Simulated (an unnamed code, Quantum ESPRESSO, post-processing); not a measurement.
Records of electronic-structure calculations.

### CO in line between two Na chains: ballistic transmission

The cell holds 14 atoms: 12 Na, 1 C and 1 O. Its edges and angles: a = 7.500 Å, b = 7.500 Å, c = 41.638 Å, α = 90.0°, β = 90.0°, γ = 90.0°. Regions: left lead, 6 atoms (6 Na); channel, 2 atoms (1 C and 1 O); right lead, 6 atoms (6 Na). Vacuum lies along a and b. The structure is stacked along c, and the current runs across the ab planes.

```
method                          : plane-wave DFT, PBE, GBRV ultrasoft pseudopotentials (and 2 further levels or steps)
program                         : Quantum ESPRESSO 7.5, the unnamed code and post-processing
settings of one run             : cutoff 34 Ry, smearing, Marzari-Vanderbilt smearing, smearing width 0.01 Ry, SCF threshold 1.00e-7 Ry, gbrv-pbe-1.5 potentials, 1×1×3 k-mesh, mpi ranks 4, pools 1, omp threads 1
notes                           : The geometry is as built, not relaxed, and the leads are short.
conductance by pwcond, in doubt : 0 G₀
conductance by unnamed          : 8.7e-6 G₀
```

pwcond (PBE, GBRV ultrasoft) gives 0 G₀ and the unnamed code (PAW) 8.7e-6 G₀ a cell at the Fermi level; the pwcond value is in doubt, since its lead, cut out of the junction cell, has no channel at the Fermi level while the second code's lead has. No independent third code was run.

Measured cost of this study's runs, whether or not they are used above (PBE, Na12CO, 14 atoms), on shared hosts:

| program | run | k-mesh | cutoff | hardware | wall time |
| --- | --- | --- | --- | --- | --- |
| unnamed code | SCF and transmission | 1×1×4 | 420 eV | 4 threads of Arm Neoverse V2 | 42 s |

Each time is that of one step. Some steps read the files of earlier runs, which need not all be listed here.

[Logs are printed without paths, hosts, clocks, repeated set-up lines and the standing remarks that a program may print on its own settings, such as how far it seeks lower states.]

[Hosts, paths, dates, database ids (printed as entryN), source tags and the programs' standing remarks are cut or masked in the printed files.]

[Maps of the electrostatic potential energy from the unnamed code leave out the sawtooth potential of an applied field or a dipole correction, so their vacuum need not be flat; planar profiles and work functions include it.]
